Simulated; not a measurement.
## 3-layer 2H-CrOSe (2H stacking) in a perpendicular field

Wanted: the out-of-plane response of the 3-layer 2H-CrOSe (2H stacking). A positive field points along +c.

Method: plane-wave DFT, r2SCAN-D4, built-in PAW.

### Step 1. The structure

The cell holds 9 atoms: 3 Se, 3 Cr and 3 O. Its edges and angles: a = 2.927 Å, b = 2.927 Å, c = 59.412 Å, α = 90.0°, β = 90.0°, γ = 120.0°. Regions: layer 1: 2H-CrOSe, 3 atoms (1 Se, 1 Cr and 1 O); layer 2: 2H-CrOSe, 3 atoms (1 Se, 1 Cr and 1 O); layer 3: 2H-CrOSe, 3 atoms (1 Se, 1 Cr and 1 O). Vacuum lies along c.

### Step 2. Relaxing the slab

The starting cell is a guess, so the in-plane lattice and the atoms are relaxed first, with the slab cut off from its images along the normal.

The input, input.yaml:

```yaml
crystal:
  lattice:
    - [2.926782, 0.0, 0.0]
    - [-1.463391, 2.5346675633, 0.0]
    - [0.0, 0.0, 59.4124269098]
  atoms:
    - { symbol: Se, position: [0.3333333333, 0.6666666667, 0.3803917998] }
    - { symbol: Cr, position: [0.0, 0.0, 0.4107374974] }
    - { symbol: O, position: [0.3333333333, 0.6666666667, 0.4264676088] }
    - { symbol: Se, position: [0.0, 0.0, 0.4769620955] }
    - { symbol: Cr, position: [0.3333333333, 0.6666666667, 0.5073077932] }
    - { symbol: O, position: [0.0, 0.0, 0.5230379045] }
    - { symbol: Se, position: [0.3333333333, 0.6666666667, 0.5735323912] }
    - { symbol: Cr, position: [0.0, 0.0, 0.6038780889] }
    - { symbol: O, position: [0.3333333333, 0.6666666667, 0.6196082002] }
  periodic: [true, true, false]
kpoints:
  mp_grid: { grid: [12, 12, 1] }
hamiltonian:
  xc: r2scan
  dispersion: d4
scf:
  occupations: { method: fermi_dirac, width: 0.05 }
  convergence: { dr2_threshold: 1.0e-09 }
relax:
  f_tol: 0.004
  max_steps: 90
  cell: {}
output:
  write_potential: true
  write_density: true
  volumetric_format: npy
```

Run with:

```sh
dft run input.yaml --threads 4 --pin off --max-ram 12288MiB --backend cpu --events-out ev --progress --plain --runs-dir out
```

Numbers of over 12 decimals in the logs are rounded to 6 here.

The program printed:

```text
Warning: relax.cell: scf.convergence.dr2_threshold = 1e-9 eV is looser than the 1.53520319014e-10 eV advised for a relaxation that steers and ends on the stress (1e-10 eV for each atom of the cell: 9, times the square of relax.cell.stress_2d_tol = 0.05 N/m over 24.2 Å (the atoms' height at the walk's start and 5 Å past either face), 2.065e-2 GPa, over a crystal's default 0.05). What an SCF threshold leaves in a stress goes as its square root, and in the free energy as the threshold itself, and one threshold admits the most on a small cell: [figures from the program's tests cut] Set scf.convergence.dr2_threshold to 1.53520319014e-10 eV or tighter. [rest of the remark cut]
Engine: dft, aarch64-unknown-linux-gnu
Pseudopotentials: kind: paw
Pseudopotential: Se, paw, valence charge 16, recommended cutoff 500 eV (meta_gga), Se.paw
Pseudopotential: Cr, paw, valence charge 14, recommended cutoff 500 eV (meta_gga), Cr.paw
Pseudopotential: O, paw, valence charge 6, recommended cutoff 500 eV (meta_gga), O.paw
Functional definition: r2SCAN
  parameter k0 = 0.174
  parameter k1 = 0.065
  parameter a1 = 4.9479
  exchange = r2scan_x(k0 = k0, k1 = k1, a1 = a1)
  correlation = r2scan_c
Crystal: 9 atoms, lattice volume = 440.746 Å³
Basis set: ecut = 500 eV, 11281 PW (Γ), exchange–correlation on 96×96×1800 points (64 copies of the dense FFT grid, shifted against one another)
Bands: 65, of which v1, the nominal top of the filled ones, is band 54 counted from 1 (53 counted from 0)
Symmetry: 6 space group operations
Space group: P3m1 (ITA 156), of the structure as read, at distance tolerance 7.6e-5 Å
k-points: 19 of 144 (time reversal used)
Non-local potential: Se, projectors of the file, l = 0: 2, l = 1: 2, l = 2: 3, l = 3: 1
Non-local potential: Cr, projectors of the file, l = 0: 3, l = 1: 2, l = 2: 3, l = 3: 1
Non-local potential: O, projectors of the file, l = 0: 2, l = 1: 2, l = 2: 1
PAW form: soft (Blöchl's): semilocal exchange-correlation on the pseudo side does not see the compensation charge
PAW frozen core: Se, regenerated for the run's functional (the file was generated under x = pbe(κ = 0.804, μ = 0.219515), c = pbe(β = 0.066725))
PAW frozen core: Cr, regenerated for the run's functional (the file was generated under x = pbe(κ = 0.804, μ = 0.219515), c = pbe(β = 0.066725))
PAW frozen core: O, regenerated for the run's functional (the file was generated under x = pbe(κ = 0.804, μ = 0.219515), c = pbe(β = 0.066725))
PAW one-centre angular grid: Se, 590 points (default); XC on 160 Gauss nodes
PAW one-centre angular grid: Cr, 590 points (default); XC on 160 Gauss nodes
PAW one-centre angular grid: O, 302 points (default); XC on 160 Gauss nodes
Initial density: superposition of atomic densities (neutral atoms: chi_scale 0, normalization atom), corrected by the library's trained network
Initial wavefunctions: pseudopotential atomic-orbital guess
Functional: x = r2scan, c = r2scan; τ floored in thin density (d = 2e-4 eV/Å³)
SCF iter   1: F=—  HF=-28289.036361 eV  |F-HF|=—  |Δ(HF+E_count)|=         —  Δρ=1.81e-2  dr2=2.30e0  dr2_τ=2.92e-1  ethr=1.77e-3  ⟨swp⟩=13.8  Hψ=7263  notcnv=0
preconditioner: auto → LDOS  [metal: Δε(μ)=0.032 eV  Ē_g=8.679 eV  σ=0.050 eV  W_gap=0.16  n_scr=40 (ndim 8)  ℏωp=13.0 eV  f_vac=0.707  D(μ)=5.04/eV (n_scr^D=26)  β→1.0]
SCF iter   2: F=—  HF=-28289.534484 eV  |F-HF|=—  |Δ(HF+E_count)|=   4.98e-1  Δρ=2.98e-2  dr2=7.74e0  dr2_τ=1.62e-1  ethr=1.77e-3  ⟨swp⟩=3.1  Hψ=2770  notcnv=0  defer=27  recentre
SCF iter   3: F=—  HF=-28289.049820 eV  |F-HF|=—  |Δ(HF+E_count)|=   4.85e-1  Δρ=7.52e-3  dr2=5.77e-1  dr2_τ=6.35e-3  ethr=1.77e-3  ⟨swp⟩=3.8  Hψ=2377  notcnv=0  defer=30
SCF iter   4: F=—  HF=-28289.034132 eV  |F-HF|=—  |Δ(HF+E_count)|=   1.57e-2  Δρ=1.99e-3  dr2=4.55e-2  dr2_τ=6.48e-4  ethr=5.34e-4  ⟨swp⟩=3.2  Hψ=1886  notcnv=0  defer=26
SCF iter   5: F=—  HF=-28289.034543 eV  |F-HF|=—  |Δ(HF+E_count)|=   4.11e-4  Δρ=4.94e-4  dr2=1.68e-3  dr2_τ=3.82e-5  ethr=4.21e-5  ⟨swp⟩=2.9  Hψ=1976  notcnv=0  defer=26
SCF iter   6: F=—  HF=-28289.034826 eV  |F-HF|=—  |Δ(HF+E_count)|=   2.83e-4  Δρ=1.62e-4  dr2=2.89e-4  dr2_τ=1.09e-5  ethr=1.56e-6  ⟨swp⟩=3.2  Hψ=2410  notcnv=0  defer=26
SCF iter   7: F=—  HF=-28289.034862 eV  |F-HF|=—  |Δ(HF+E_count)|=   3.54e-5  Δρ=9.59e-5  dr2=1.22e-4  dr2_τ=1.61e-6  ethr=2.67e-7  ⟨swp⟩=2.7  Hψ=1868  notcnv=0  defer=26
SCF iter   8: F=—  HF=-28289.034866 eV  |F-HF|=—  |Δ(HF+E_count)|=   4.35e-6  Δρ=3.07e-5  dr2=1.02e-5  dr2_τ=3.29e-7  ethr=1.13e-7  ⟨swp⟩=2.7  Hψ=1809  notcnv=0  defer=26
SCF iter   9: F=—  HF=-28289.034873 eV  |F-HF|=—  |Δ(HF+E_count)|=   6.88e-6  Δρ=1.36e-5  dr2=3.16e-6  dr2_τ=3.60e-8  ethr=9.46e-9  ⟨swp⟩=3.4  Hψ=2163  notcnv=0  defer=26
SCF iter  10: F=—  HF=-28289.034747 eV  |F-HF|=—  |Δ(HF+E_count)|=   1.26e-4  Δρ=3.44e-6  dr2=1.04e-7  dr2_τ=3.86e-9  ethr=2.93e-9  ⟨swp⟩=2.3  Hψ=1924  notcnv=0  defer=26
SCF iter  11: F=—  HF=-28289.034747 eV  |F-HF|=—  |Δ(HF+E_count)|=   1.94e-7  Δρ=1.84e-6  dr2=3.57e-8  dr2_τ=8.14e-10  ethr=9.59e-11  ⟨swp⟩=3.7  Hψ=2823  notcnv=0  defer=26
SCF iter  12: F=—  HF=-28289.034747 eV  |F-HF|=—  |Δ(HF+E_count)|=   6.51e-8  Δρ=5.44e-7  dr2=6.11e-9  dr2_τ=9.07e-11  ethr=3.30e-11  ⟨swp⟩=2.2  Hψ=1551  notcnv=0  defer=26
SCF iter  13: F=—  HF=-28289.034747 eV  |F-HF|=—  |Δ(HF+E_count)|=   1.86e-8  Δρ=4.34e-7  dr2=4.52e-9  dr2_τ=2.51e-11  ethr=5.66e-12  ⟨swp⟩=2.2  Hψ=1821  notcnv=0  defer=26
SCF iter  14: F=-28289.034747 eV  HF=-28289.034747 eV  |F-HF|=1.05e-9  |Δ(HF+E_count)|=   4.56e-9  Δρ=1.39e-7  dr2=4.22e-10  dr2_τ=2.63e-12  ethr=1.00e-12  ⟨swp⟩=10.1  Hψ=9024  notcnv=0
WARN: dispersion: an atom stands within reach of a switch of its C6 between two reference coordination numbers of its element: through that C6 alone, e_disp changes by 0.025 eV or more while the distances to its neighbours run over a stretch of 0.05 Å that contains this geometry (sites counted from 0 in the run's list of atoms or, in a supercell that it derives, in that cell's: here a list of 9) — site 1 (Cr): coordination number 7.577 (about 7.06 to 8.09 with every neighbour 0.05 Å farther or nearer), switch near 7.346 between the references 9.593 (weight 1.00) and 5.099 (weight 0.00), e_disp changing by some 0.07 eV; [rest of the remark cut]
SCF 1 converged in 14 iterations: F = -28289.034747 eV  dr2 = 4.22e-10
  greatest PAW one-centre occupation: 1.000 electrons in one spin orbital (limit 2), on the Cr atom at site 7 (counted from 0), in its partial waves of l = 0
[...]
Initial wavefunctions: pseudopotential atomic-orbital guess (no wavefunctions were taken with the density)
iter 1 solved again at ethr=1.46e-7 eV; its pass at ethr=3.10e-3 eV (dr2=1.57e-4 eV) is discarded
SCF iter   1: F=—  HF=-28289.274235 eV  |F-HF|=—  |Δ(HF+E_count)|=         —  Δρ=2.45e-5  dr2=2.74e-7  dr2_τ=8.10e-7  ethr=1.46e-7  ⟨swp⟩=6.3  Hψ=12836  notcnv=0
preconditioner: auto → LDOS  [metal: Δε(μ)=0.039 eV  Ē_g=8.564 eV  σ=0.050 eV  W_gap=0.19  n_scr=40 (ndim 8)  ℏωp=13.1 eV  f_vac=0.717  D(μ)=2.77/eV (n_scr^D=20)  β→1.0]
SCF iter   2: F=—  HF=-28289.274121 eV  |F-HF|=—  |Δ(HF+E_count)|=   1.13e-4  Δρ=1.80e-5  dr2=1.70e-6  dr2_τ=3.62e-8  ethr=2.53e-10  ⟨swp⟩=4.4  Hψ=3511  notcnv=0
SCF iter   3: F=—  HF=-28289.274121 eV  |F-HF|=—  |Δ(HF+E_count)|=   6.88e-9  Δρ=2.15e-5  dr2=4.19e-6  dr2_τ=7.68e-8  ethr=2.53e-10  ⟨swp⟩=3.1  Hψ=2668  notcnv=0  recentre
SCF iter   4: F=—  HF=-28289.274121 eV  |F-HF|=—  |Δ(HF+E_count)|=   1.70e-7  Δρ=5.03e-6  dr2=2.65e-7  dr2_τ=5.56e-9  ethr=2.53e-10  ⟨swp⟩=3.0  Hψ=2802  notcnv=0
SCF iter   5: F=—  HF=-28289.274121 eV  |F-HF|=—  |Δ(HF+E_count)|=   1.02e-9  Δρ=1.90e-6  dr2=5.80e-8  dr2_τ=7.48e-10  ethr=2.45e-10  ⟨swp⟩=2.6  Hψ=1585  notcnv=0
SCF iter   6: F=—  HF=-28289.274121 eV  |F-HF|=—  |Δ(HF+E_count)|=   2.24e-9  Δρ=8.31e-7  dr2=1.54e-8  dr2_τ=1.27e-10  ethr=5.37e-11  ⟨swp⟩=2.6  Hψ=1727  notcnv=0
SCF iter   7: F=—  HF=-28289.274121 eV  |F-HF|=—  |Δ(HF+E_count)|=   5.20e-9  Δρ=2.83e-7  dr2=1.39e-9  dr2_τ=2.07e-11  ethr=1.43e-11  ⟨swp⟩=2.1  Hψ=1707  notcnv=0
SCF iter   8: F=-28289.274121 eV  HF=-28289.274121 eV  |F-HF|=1.75e-9  |Δ(HF+E_count)|=   2.02e-9  Δρ=8.63e-8  dr2=9.10e-11  dr2_τ=2.77e-12  ethr=1.00e-12  ⟨swp⟩=13.1  Hψ=8621  notcnv=0
WARN: dispersion: an atom stands within reach of a switch of its C6 between two reference coordination numbers of its element: through that C6 alone, e_disp changes by 0.025 eV or more while the distances to its neighbours run over a stretch of 0.05 Å that contains this geometry (sites counted from 0 in the run's list of atoms or, in a supercell that it derives, in that cell's: here a list of 9) — site 1 (Cr): coordination number 7.844 (about 7.34 to 8.35 with every neighbour 0.05 Å farther or nearer), switch near 7.346 between the references 9.593 (weight 1.00) and 5.099 (weight 0.00), e_disp changing by some 0.04 eV; [rest of the remark cut]
SCF 7 converged in 8 iterations: F = -28289.274121 eV  dr2 = 9.10e-11
relax step   7: F+E_penalty+E_count = -28289.27412123 eV  Δ(F+E_penalty+E_count) = +9.526e-4 eV  max|allowed force component| = 3.409e-3 eV/Å  Δτ_max = 0.0000 Å  P = +0.009 N/m  Ω = 432.625 Å³  fix = [c, alpha, beta]  reactions: c +0.000 N/m  stress off target by 8.94e-3 N/m on what of the cell is left free  SCF on the basis re-selected at this cell (its energy is not comparable with the rows above)  (8 SCF iters)
basis re-selected at this cell: Δ(F+E_penalty+E_count) = +9.526e-4 eV, ΔP = +0.001 N/m vs the last step (what re-selecting the basis moved, of the pressure what is left beyond the Pulay correction that the steps carried, after the strain that the cell walked since its last selection, with what the two solves' SCF thresholds leave and, on support functions, any second-order correction that the steps lacked; it is no m [...]
WARN: The output density's exchange-correlation potential varies sharply where the density is thin. Do not read a vacuum level from v_tot or v_xc, or from such a field of the output density. On a cell that repeats whose density bears no net charge and no dipole along the vacuum's axis use v_es (v_loc + v_h of the components); under efield.dipole_correction with no amplitude use v_es + v_field, which holds any externa [...]
dispersion: the relaxed geometry stands within reach of a switch of an atom's C6, across which e_disp changes (each atom's share, over what another start of this relaxation can change, counted as every distance, over a cell that relax.cell.fix or crystal.periodic holds in part: site 1 (Cr), some 0.07 eV, crossed with farther neighbours; site 4 (Cr), some 0.08 eV, crossed with farther neighbours; site 7 (Cr), some 0.06 eV, crossed with farther neighbours; some 0.21 eV in sum): a start on the other side of the switch can end at another minimum, lower or higher, and the walk did not compare the two: [rest of the remark cut]
SCF converged after 8 iterations
Free energy (F): -28289.274121 eV
Harris-Foulkes:  -28289.274121 eV  (|F-HF|=1.75e-9)
Internal energy: -28289.250739 eV  (E = F + TS)
E sigma→0 (E₀):  -28289.262430 eV
Entropy (-TS):   -0.023383 eV (-2.598 meV/atom)
Fermi energy:    -5.366933 eV
--- Per-component energies (eV) ---
  E_band       = -3731.955050
  E_kinetic    = 1917.103549
  E_local      = -1388752.802409  (includes V_loc(G=0)·N_el)
  E_nonlocal   = -1408.622560
  E_hartree    = 692949.700014
  E_xc         = -929.887066
  E_vxc        = -1238.168882  (∫ρ·V_xc dr)
  E_paw        = -9857.251926  (= ΣΔE_a)
  E_vpaw       = -222.975867  (= ΣTr[D̂ρ^β])
  E_aug_tail   = 0.003070  (compensation charges beyond the density's cutoff)
  E_vtau       = 74.111150  (kinetic-family band-sum trace: ∫τ·v_τ [+ j·A + Jᵃ·Aᵃ] dr)
  E_ewald      = 677799.699256
  E_disp       = -0.985552  (pairwise vdW)
  E_core_change = -6.207116  (= ΣΔE_core)
  E_smearing   = -0.023383  (= −TS)
  E_closure    = 0.000000  (closes the sum)
  Σ components = -28289.274121   (vs F -28289.274121, Δ=0.00e0)
--- Forces (eV/Å), atoms counted from 1 ---
  atom   1  Se     0.00000000     0.00000000    -0.00207764
  atom   2  Cr    -0.00000000    -0.00000000     0.00134734
  atom   3  O      0.00000000     0.00000000    -0.00193815
  atom   4  Se    -0.00000000    -0.00000000    -0.00256654
  atom   5  Cr     0.00000000     0.00000000     0.00244020
  atom   6  O     -0.00000000    -0.00000000     0.00341179
  atom   7  Se     0.00000000     0.00000000     0.00113958
  atom   8  Cr    -0.00000000    -0.00000000     0.00095613
  atom   9  O      0.00000000     0.00000000    -0.00268795
  max |Σ_I F_I| component: 2.48e-5 eV/Å
--- 2D stress c σ (N/m, compression-positive) ---
        0.008942       0.000000      -0.000000
        0.000000       0.008942       0.000000
       -0.000000       0.000000       0.000000
  P = ½ c Tr σ = 0.0089 N/m
--- Band table (eV; the first three rows and the last of 19) ---
  k-point 0: bands = [... 50 lower, -6.7859, -5.3976, -5.2958, -5.0607, -3.8594, -3.8594, -3.7939, -3.7939, ... 7 higher]
  k-point 1: bands = [... 50 lower, -6.8634, -5.5149, -5.4360, -5.1760, -3.8988, -3.8374, -3.8298, -3.7694, ... 7 higher]
  k-point 2: bands = [... 50 lower, -7.0284, -5.9078, -5.8230, -5.5358, -4.2551, -4.1044, -3.9980, -3.8928, ... 7 higher]
  k-point 18: bands = [... 50 lower, -7.9224, -6.6242, -6.5039, -6.4507, -5.4524, -5.3417, -5.3023, -4.2857, ... 7 higher]
  the weakly bound empty levels are not read free of the cell's end (no_gap_told)
--- Relaxed structure (6 steps of the walk, 6 accepted, 1 SCFs on fresh bases) ---
  F+E_penalty+E_count = -28289.27412123 eV   max|allowed force component| = 3.409e-3 eV/Å   (the final SCF, on the basis selected at the relaxed cell)
  cell:  # Å, volume = 432.6250 Å³
    - [2.899692, 0, 0]
    - [-1.449846, 2.511207, 0]
    - [0, 0, 59.4124269098]
  atoms:
    - { symbol: Se, position: [0.333333, 0.666667, 0.384836] }
    - { symbol: Cr, position: [1.1095562473780999e-18, -1.94827779065823e-17, 0.413296] }
    - { symbol: O, position: [0.333333, 0.666667, 0.430408] }
    - { symbol: Se, position: [3.0450103190725703e-19, -2.1092888337523998e-17, 0.477664] }
    - { symbol: Cr, position: [0.333333, 0.666667, 0.506176] }
    - { symbol: O, position: [1.442925462661974e-19, -2.1413305308806118e-17, 0.523371] }
    - { symbol: Se, position: [0.333333, 0.666667, 0.570674] }
    - { symbol: Cr, position: [-1.9063865686134134e-18, -2.5514663538565324e-17, 0.599483] }
    - { symbol: O, position: [0.333333, 0.666667, 0.616017] }
```

Elapsed: 4.8 min, on 4 threads of Arm Neoverse V1, shared host; peak memory 2.3 GiB; 19 min of CPU time.

This run has no spin polarisation, although Cr can carry a moment.

Step by step:

```tsv
step	energy less that of the first step (eV)	largest force component (eV/Å)	volume (Å³)
1	0.0000	1.3884	440.75
2	-0.1904	0.8330	433.76
3	-0.2351	0.1974	430.43
4	-0.2398	0.0369	433.02
5	-0.2401	0.0296	432.69
6	-0.2403	0.0033	432.63
7*	-0.2394	0.0034	432.63
```

Relaxation steps marked * repeat the geometry before them on a plane-wave basis chosen anew for their cell, so energy and pressure can jump there.

The run keeps the 6 symmetry operations that it works with, so distortions that break them were not tested.

```tsv
cell as run	before	after	change
a (Å)	2.927	2.900	-0.9 %
b (Å)	2.927	2.900	-0.9 %
```

The atoms that moved most (Å, along periodic axes as changes of fractional coordinates times the final cell, across vacuum about the mean position):

```tsv
atom	dx	dy	dz	length
Se1	0.000	0.000	0.264	0.264
Cr8	0.000	0.000	-0.261	0.261
O3	0.000	0.000	0.234	0.234
O9	0.000	0.000	-0.213	0.213
Se7	0.000	0.000	-0.170	0.170
Cr2	0.000	0.000	0.152	0.152
Cr5	0.000	0.000	-0.067	0.067
Se4	0.000	0.000	0.042	0.042
```

Numbers from this step:

```
energy at zero smearing : -28289.2624 eV
```

The lattice constant a goes from 2.927 to 2.900 Å.

(Part 1 of 3 ends here.)

[Logs are printed without paths, hosts, clocks, repeated set-up lines and the standing remarks that a program may print on its own settings, such as how far it seeks lower states.]

[Hosts, paths, dates, database ids (printed as entryN), source tags and the programs' standing remarks are cut or masked in the printed files.]

[Maps of the electrostatic potential energy from the program leave out the sawtooth potential of an applied field or a dipole correction, so their vacuum need not be flat; planar profiles and work functions include it.]
